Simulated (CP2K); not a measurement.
**Core excitations of chlorobenzene**

Aim: the absorption lines of gas-phase chlorobenzene (Cl L₂,₃ edge), atom by atom, and how they depend on functional, basis and the core-level correction.

Method: linear-response TDDFT with core-valence separation, all-electron GAPW, in CP2K 2026.2.

## 1. The structure

Bond lengths: Cl1–C2 1.721 Å, C2–C3 1.394 Å, C3–C4 1.396 Å, C4–C5 1.396 Å, C5–C6 1.396 Å, C2–C7 1.394 Å, C6–C7 1.396 Å, C3–H8 1.086 Å, C4–H9 1.087 Å, C5–H10 1.087 Å, C6–H11 1.087 Å, C7–H12 1.086 Å. Angles: Cl1–C2–C3 119.8°, Cl1–C2–C7 119.8°, C3–C2–C7 120.5°, C2–C3–C4 119.7°, C2–C3–H8 120.5°, C4–C3–H8 119.8°, C3–C4–C5 120.0°, C3–C4–H9 120.0°, C5–C4–H9 120.0°, C4–C5–C6 120.1°, C4–C5–H10 119.9°, C6–C5–H10 119.9°, C5–C6–C7 120.0°, C5–C6–H11 120.0°.

## 2. Geometry

The start structure is a rough guess, built from the bonding pattern.

Contents of run.inp:

```
&GLOBAL
  PROJECT mol
  RUN_TYPE GEO_OPT
  PRINT_LEVEL LOW
  PREFERRED_DIAG_LIBRARY SCALAPACK
&END GLOBAL
&MOTION
  &GEO_OPT
    OPTIMIZER BFGS
    MAX_ITER 60
    MAX_FORCE 6.0E-4
    MAX_DR 6.0E-3
    RMS_DR 3.0E-3
  &END GEO_OPT
&END MOTION
&FORCE_EVAL
  &DFT
    BASIS_SET_FILE_NAME BASIS_MOLOPT_UZH
    POTENTIAL_FILE_NAME POTENTIAL_UZH
    CHARGE 0
    &MGRID
      CUTOFF 320
      REL_CUTOFF 40
    &END MGRID
    &SCF
      EPS_SCF 1.0E-6
      MAX_SCF 60
    &END SCF
    &XC
      &XC_FUNCTIONAL PBE
      &END XC_FUNCTIONAL
    &END XC
  &END DFT
  &SUBSYS
    &CELL
      ABC 13 13 13
      PERIODIC XYZ
    &END CELL
    &TOPOLOGY
      &CENTER_COORDINATES
      &END CENTER_COORDINATES
    &END TOPOLOGY
    &COORD
      Cl    3.051700    0.222700   -0.001600
      C     1.335300    0.097400   -0.000700
      C     0.556800    1.254000    0.012600
      C    -0.835200    1.151500    0.013300
      C    -1.442000   -0.105200    0.000700
      C    -0.659200   -1.260500   -0.012600
      C     0.733000   -1.159900   -0.013300
      H     1.026200    2.233800    0.022500
      H    -1.446300    2.050500    0.023700
      H    -2.526600   -0.184400    0.001300
      H    -1.133300   -2.238700   -0.022400
      H     1.339600   -2.061200   -0.023700
    &END COORD
    &KIND Cl
      BASIS_SET TZV2P-MOLOPT-PBE-GTH-q7
      POTENTIAL GTH-PBE-q7
    &END KIND
    &KIND C
      BASIS_SET TZV2P-MOLOPT-PBE-GTH-q4
      POTENTIAL GTH-PBE-q4
    &END KIND
    &KIND H
      BASIS_SET TZV2P-MOLOPT-PBE-GTH-q1
      POTENTIAL GTH-PBE-q1
    &END KIND
  &END SUBSYS
&END FORCE_EVAL
```

On the command line:

```bash
$ OMP_NUM_THREADS=4 cp2k.psmp -i run.inp -o run.out
```

Numbers of over 12 decimals in the logs are rounded to 6 here.

Log:

```text
 [... set-up and first SCF ...]
    15 DIIS/Diag.  0.40E-06    1.3     0.00000058       -52.0750239645 -3.74E-12
  *** SCF run converged in    15 steps ***
  Electronic density on regular grids:        -36.0000000001       -0.0000000001
  Core density on regular grids:               35.9999999970       -0.0000000030
  Total charge density on r-space grids:       -0.0000000031
  Total charge density g-space grids:          -0.0000000031
  Overlap energy of the core charge distribution:               3.08645e-06
[...]
Total charge density on r-space grids:       -0.0000000031
  Total charge density g-space grids:          -0.0000000031
  Overlap energy of the core charge distribution:               2.89605e-06
  Self energy of the core charge distribution:               -120.723493
  Core Hamiltonian energy:                                     35.119302
  Hartree energy:                                              48.623149
  Exchange-correlation energy:                                -15.094452
  Total energy:                                               -52.075491
 ENERGY| Total FORCE_EVAL ( QS ) energy [hartree]            -52.075491
```

It took 99 s on 4 threads of Arm Neoverse N1, shared host; peak memory 1.3 GiB; 4.3 min of CPU time.

The optimisation converged. Bond lengths (Å): Cl1–C2 1.747, C2–C3 1.398, C2–C7 1.397, C3–C4 1.397, C4–C5 1.398, C5–C6 1.399, C6–C7 1.397, C–H 1.089 to 1.090.

## 3. Cl L₂,₃ edge, PBEh(45%), aug-pc-1

One atom of each bonding pattern is excited: Cl1 (bonded to C).

Contents of run.inp:

```
&GLOBAL
  PROJECT mol
  RUN_TYPE ENERGY
  PRINT_LEVEL LOW
  PREFERRED_DIAG_LIBRARY SCALAPACK
&END GLOBAL
&FORCE_EVAL
  &DFT
    BASIS_SET_FILE_NAME EMSL_BASIS_SETS
    POTENTIAL_FILE_NAME POTENTIAL
    AUTO_BASIS RI_XAS MEDIUM
    CHARGE 0
    &MGRID
      CUTOFF 300
      REL_CUTOFF 50
      NGRIDS 5
    &END MGRID
    &QS
      METHOD GAPW
    &END QS
    &POISSON
      PERIODIC NONE
      PSOLVER WAVELET
    &END POISSON
    &SCF
      SCF_GUESS ATOMIC
      EPS_SCF 1.0E-07
      MAX_SCF 60
    &END SCF
    &RELATIVISTIC
      METHOD ZORA
      ZORA_TYPE MP
      TRANSFORMATION ATOM
    &END RELATIVISTIC
    &XC
      &XC_FUNCTIONAL
        &HYB_GGA_XC_PBEH
          _BETA 0.45
        &END HYB_GGA_XC_PBEH
      &END XC_FUNCTIONAL
      &HF
        FRACTION 0.45
        &MEMORY
          MAX_MEMORY 6000
        &END MEMORY
      &END HF
    &END XC
    &XAS_TDP
      &DONOR_STATES
        DEFINE_EXCITED BY_INDEX
        ATOM_LIST 1
        STATE_TYPES 2p
        N_SEARCH 11
        LOCALIZE
      &END DONOR_STATES
      TAMM_DANCOFF T
      N_EXCITED 16
      EXCITATIONS RCS_SINGLET
      EXCITATIONS RCS_TRIPLET
      SOC
      GRID Cl 150 200
      &KERNEL
        RI_REGION 3
        &XC_FUNCTIONAL
          &HYB_GGA_XC_PBEH
            _BETA 0.45
          &END HYB_GGA_XC_PBEH
        &END XC_FUNCTIONAL
        &EXACT_EXCHANGE
          FRACTION 0.45
        &END EXACT_EXCHANGE
      &END KERNEL
    &END XAS_TDP
    &LOCALIZE
    &END LOCALIZE
  &END DFT
  &SUBSYS
    &CELL
      ABC 14 14 14
      PERIODIC NONE
    &END CELL
    &TOPOLOGY
      &CENTER_COORDINATES
      &END CENTER_COORDINATES
    &END TOPOLOGY
    &COORD
      Cl    3.068373    0.222845   -0.001579
      C     1.325907    0.095584   -0.000651
      C     0.554478    1.260918    0.011775
      C    -0.838628    1.152110    0.012306
      C    -1.451445   -0.104684    0.000722
      C    -0.663834   -1.260335   -0.011669
      C     0.730553   -1.168508   -0.012189
      H     1.040531    2.234863    0.021679
      H    -1.446066    2.057153    0.023015
      H    -2.538059   -0.184155    0.001212
      H    -1.134016   -2.243750   -0.021748
      H     1.352205   -2.062041   -0.022872
    &END COORD
    &KIND Cl
      BASIS_SET aug-pc-1
      POTENTIAL ALL
    &END KIND
    &KIND C
      BASIS_SET aug-pc-1
      POTENTIAL ALL
    &END KIND
    &KIND H
      BASIS_SET aug-pc-1
      POTENTIAL ALL
    &END KIND
  &END SUBSYS
&END FORCE_EVAL
```

Log:

```text
[banner, memory and clock lines left out]
 [... set-up lines ...]
 [... banner ...]
 TOTAL NUMBERS AND MAXIMUM NUMBERS
  Total number of            - Atomic kinds:                                   3
                             - Atoms:                                         12
                             - Shell sets:                                    81
                             - Shells:                                        90
                             - Primitive Cartesian functions:                148
                             - Cartesian basis functions:                    224
                             - Spherical basis functions:                    210
  Maximum angular momentum of the orbital basis functions:                     2
 SCF PARAMETERS         Density guess:                                    ATOMIC
                        max_scf:                                              60
                        max_scf_history:                                       0
                        max_diis:                                              4
                        eps_scf:                                        1.00E-07
                        eps_scf_history:                                0.00E+00
                        eps_diis:                                       1.00E-01
                        eps_eigval:                                     1.00E-05
                        level_shift [a.u.]:                             0.000000
                        Mixing method:                           DIRECT_P_MIXING
                        No outer SCF
 Extrapolation method: initial_guess
 Number of electrons:                                                         58
 Number of occupied orbitals:                                                 29
 Number of molecular orbitals:                                                29
 Number of orbital functions:                                                210
 Number of independent orbital functions:                                    210
 SCF WAVEFUNCTION OPTIMIZATION
  Step     Update method      Time    Convergence         Total energy    Change
     1 P_Mix/Diag. 0.40E+00   17.4     2.71117268      -695.6888297754 -6.96E+02
     2 P_Mix/Diag. 0.40E+00    4.1     1.77029566      -694.5976430494  1.09E+00
     3 P_Mix/Diag. 0.40E+00    4.0     1.00715460      -694.0974625139  5.00E-01
     4 P_Mix/Diag. 0.40E+00    3.9     0.55355474      -693.8558289875  2.42E-01
     5 P_Mix/Diag. 0.40E+00    3.9     0.29455430      -693.7325354282  1.23E-01
     6 P_Mix/Diag. 0.40E+00    3.9     0.14978118      -693.6665997914  6.59E-02
     7 P_Mix/Diag. 0.40E+00    3.9     0.07048319      -693.6300285038  3.66E-02
     8 DIIS/Diag.  0.17E-02    3.9     0.04114852      -693.6092027191  2.08E-02
     9 DIIS/Diag.  0.12E-03    3.9     0.00058947      -693.5796569371  2.95E-02
    10 DIIS/Diag.  0.98E-04    4.0     0.00236803      -693.5796569946 -5.75E-08
    11 DIIS/Diag.  0.82E-04    4.1     0.00100882      -693.5796570453 -5.07E-08
    12 DIIS/Diag.  0.72E-05    4.0     0.00003731      -693.5796570609 -1.57E-08
    13 DIIS/Diag.  0.37E-05    4.0     0.00000948      -693.5796570611 -1.73E-10
    14 DIIS/Diag.  0.30E-05    4.0     0.00000300      -693.5796570611 -3.05E-11
    15 DIIS/Diag.  0.11E-05    4.0     0.00000191      -693.5796570612 -1.26E-11
    16 DIIS/Diag.  0.17E-06    3.9     0.00000069      -693.5796570612 -5.68E-13
    17 DIIS/Diag.  0.12E-06    3.9     0.00000025      -693.5796570612 -7.96E-13
    18 DIIS/Diag.  0.13E-07    3.9     0.00000001      -693.5796570612  5.68E-13
  *** SCF run converged in    18 steps ***
  Electronic density on regular grids:        -40.6792430825       17.3207569175
  Core density on regular grids:               58.0000000000       -0.0000000000
  Hard and soft densities (Lebedev):         -354.5842222771     -337.2634657638
  Total Rho_soft + Rho1_hard - Rho1_soft      -57.9999995957
  Total charge density (r-space):               0.0000004043
  Total Rho_soft + Rho0_soft (g-space):        -0.0000003491
  Overlap energy of the core charge distribution:               1.15149e-05
  Self energy of the core charge distribution:               -380.571276
  Core Hamiltonian energy:                                   -309.392952
  Hartree energy:                                             127.041029
  Exchange-correlation energy:                                -11.299819
  Hartree-Fock Exchange energy:                               -27.170031
  GAPW| Exc from hard and soft atomic rho1:                   -23.796489
  GAPW| local Eh = 1 center integrals:                        -68.390129
  Total energy:                                              -693.579657
  !===========================================================================!
  !                              XAS TDP                                      !
  !    Starting TDDFPT driven X-rays absorption spectroscopy calculations     !
  !===========================================================================!
  # Create and initialize the XAS_TDP environment
 LOCALIZE| The spread relative to a set of orbitals is computed
 LOCALIZE| Orbitals to be localized: Those with index between          1 and       11
 LOCALIZE| Spread defined by the Berry phase operator
 LOCALIZE| Optimal unitary transformation generated by Jacobi algorithm
  XAS_TDP| Reference calculation: Restricted Closed-Shell Kohn-Sham
  XAS_TDP| Tamm-Dancoff Approximation (TDA): On
  XAS_TDP| Transition Dipole Representation: VELOCITY
  XAS_TDP| EPS_PGF_XAS: 1.0E-05 (= EPS_PGF_ORB)
  XAS_TDP| EPS_FILTER: 1.0E-10
  XAS_TDP| Radial Grid(s) Info: Kind,  na,  nr
                                  Cl, 150, 200
  XAS_TDP| RI Region's Radius:  3.00 Ang
  XAS_TDP| XC Kernel Functional(s) used for the kernel:
 [... set-up lines ...]
  XAS_TDP| Exact Exchange Kernel: Yes
  EXACT_EXCHANGE| Scale: 0.450
  EXACT_EXCHANGE| Potential : Coulomb
  EXACT_EXCHANGE| EPS_SCREENING: 1.0E-08
  XAS_TDP| Overlap matrix occupation:  1.00
  # Localizing core orbitals for better identification
    Spread Functional     sum_in -w_i ln(|z_in|^2)    sum_in w_i(1-|z_in|^2)
                          sum_in w_i(1-|z_in|^2)/n
    Initial Spread (Berry) :                26.0841172967       23.3519140877
                                             2.1229012807
    Localization by iterative Jacobi rotation
    Localization  for spin   1 converged in   1937 iterations
    Spread Functional     sum_in -w_i ln(|z_in|^2)    sum_in w_i(1-|z_in|^2)
                          sum_in w_i(1-|z_in|^2)/n
    Total Spread (Berry) :                   1.2770526314        1.2754325294
                                             0.1159484118
  # Diagonalize localized MOs wrt the KS matrix in the subspace of each excited
    atom for better donor state identification.
  # Assign the relevant subset of the   11  lowest energy MOs to excited atoms
                    Associated    Associated        Distance to   MO spread (Ang^2)
  Spin  MO index    atom index     atom kind    MO center (Ang)   -w_i ln(|z_ij|^2)
     1         1             1            Cl          1.430E-06           3.131E-03
     1         8             1            Cl          1.557E-03           6.536E-02
     1         9             1            Cl          1.464E-03           5.755E-02
     1        10             1            Cl          1.821E-05           5.746E-02
     1        11             1            Cl          1.831E-05           5.745E-02
  # Integrating the xc kernel on the atomic grids ...
      Excited atom, natoms in RI_REGION:
                 1                    6
  # Computing the RI 3-center Coulomb integrals ...
  # Computing the RI 3-center Exchange integrals for batch    1(/   1) of 1 atoms of kind: Cl
  # Start of calculations for donor state of type 2p for atom   1 of kind Cl
    The following localized MO(s) have been associated with the donor state(s)
    based on the overlap with the components of a minimal STO basis:
                                             Spin   MO index     overlap(sum)
                                                1          9          1.07215
                                                1         10          1.06754
                                                1         11          1.00271
    The next best overlap for spin 1 is 0.00650 for MO with index    8
    Mulliken population analysis retricted to the associated MO(s) yields:
                                                  Spin  MO index     charge
                                                     1         9      1.001
                                                     1        10      1.001
                                                     1        11      1.001
    Calculations done:
    First singlet XAS excitation energy (eV):                199.979779
    First triplet XAS excitation energy (eV):                199.743193
    First SOC XAS excitation energy (eV):                    199.221545
  !===========================================================================!
  !     End of TDDFPT driven X-rays absorption spectroscopy calculations      !
  !===========================================================================!
 ENERGY| Total FORCE_EVAL ( QS ) energy [hartree]           -693.579657
```

Elapsed: 96 s, on 4 threads; peak memory 2.7 GiB.

210 basis functions. The leading line of an atom is its first one with 35 % of the strongest within 2.5 eV of its lowest line over the strength cut. The first lines with a strength over 0.0003, states within 0.01 eV together:

| atom | energy (eV) | states | strength, one atom |
| --- | --- | --- | --- |
| Cl1 (bonded to C) | 199.37 | 2 | 0.0072 |
|  | 200.84 | 1 | 0.0005 |
|  | 200.89 | 2 | 0.0046 |
|  | 201.64 | 2 | 0.0010 |
|  | 201.76 | 2 | 0.0006 |
|  | 201.80 | 1 | 0.0014 |
|  | 202.37 | 4 | 0.0003 |

Broadened with Gaussians of full width 0.5 eV, alike atoms added (oscillator strength per eV; rows of zeros left out):

| E (eV) | sum |
| --- | --- |
| 199.00 | 0.003 |
| 199.25 | 0.011 |
| 199.50 | 0.011 |
| 199.75 | 0.003 |
| 200.50 | 0.002 |
| 200.75 | 0.008 |
| 201.00 | 0.009 |
| 201.25 | 0.003 |
| 201.50 | 0.003 |
| 201.75 | 0.005 |
| 202.00 | 0.003 |
| 202.25 | 0.001 |
| 202.50 | 0.001 |
| 202.75 | 0.001 |
| 203.00 | 0.002 |
| 203.25 | 0.004 |
| 203.50 | 0.003 |
| 203.75 | 0.002 |
| 204.00 | 0.004 |
| 204.25 | 0.005 |
| 204.50 | 0.003 |
| 204.75 | 0.001 |
| 205.00 | 0.001 |
| 205.50 | 0.001 |
| 205.75 | 0.003 |

## 4. GW2X correction, Cl L₂,₃ edge

Changed: GW2X switched on. The orbitals of the earlier run with this functional and basis are copied in, so most of the SCF is skipped.

run.inp: that of step 3 with these lines changed.

```diff
@@ -25,3 +25,3 @@
     &SCF
-      SCF_GUESS ATOMIC
+      SCF_GUESS RESTART
       EPS_SCF 1.0E-07
@@ -72,2 +72,4 @@
       &END KERNEL
+      &GW2X
+      &END GW2X
     &END XAS_TDP
```

Log:

```text
 [... SCF ...]
 Total energy:                                              -693.579657
 [...]
  # Start of calculations for donor state of type 2p for atom   1 of kind Cl
    The following localized MO(s) have been associated with the donor state(s)
    based on the overlap with the components of a minimal STO basis:
                                             Spin   MO index     overlap(sum)
                                                1          9          1.07215
                                                1         10          1.06754
                                                1         11          1.00271
    The next best overlap for spin 1 is 0.00650 for MO with index    8
    Mulliken population analysis retricted to the associated MO(s) yields:
                                                  Spin  MO index     charge
                                                     1         9      1.001
                                                     1        10      1.001
                                                     1        11      1.001
    - GW2X correction for donor MO with spin  1 and MO index    9:
                             iteration                convergence (eV)
                                     1                        9.934794
                                     2                        1.128168
                                     3                        0.006630
      Final GW2X shift for this donor MO (eV):   3.512230
    - GW2X correction for donor MO with spin  1 and MO index   10:
                             iteration                convergence (eV)
                                     1                        9.981828
[...]
Final GW2X shift for this donor MO (eV):   3.600165
    - GW2X correction for donor MO with spin  1 and MO index   11:
                             iteration                convergence (eV)
[...]
2                        1.143470
                                     3                        0.006818
      Final GW2X shift for this donor MO (eV):   3.596547
    Calculations done:
    First singlet XAS excitation energy (eV):                203.576325
    First triplet XAS excitation energy (eV):                203.269545
    First SOC XAS excitation energy (eV):                    202.769395
    Ionization potentials for XPS (GW2X + SOC):              208.438285
                                                             207.007871
                                                             206.860261
  !===========================================================================!
  !     End of TDDFPT driven X-rays absorption spectroscopy calculations      !
  !===========================================================================!
 ENERGY| Total FORCE_EVAL ( QS ) energy [hartree]           -691.691165
```

The job ended after 32 s (4 threads; peak memory 2.8 GiB; 91 s of CPU time).

The closing ENERGY line (-691.691 Ha) differs from the SCF total energy (-693.580 Ha); it is printed after the GW2X step and isn't used here.

The lowest line over the strength cut lies at 202.96 eV, against 199.37 eV (PBEh(45%), aug-pc-1).

Core ionisation energies at this level: Cl1 206.86/207.01/208.44 eV; the 2p½ level lies 1.50 eV above the 2p3/2 pair.

(Continued in part 2 of 2.)

[Banner, clock and machine lines of the logs are left out without a mark of their own.]

[Logs are printed without paths, hosts, clocks, repeated set-up lines and the standing remarks that a program may print on its own settings, such as how far it seeks lower states.]

[Hosts, paths, dates, database ids (printed as entryN), source tags and the programs' standing remarks are cut or masked in the printed files.]
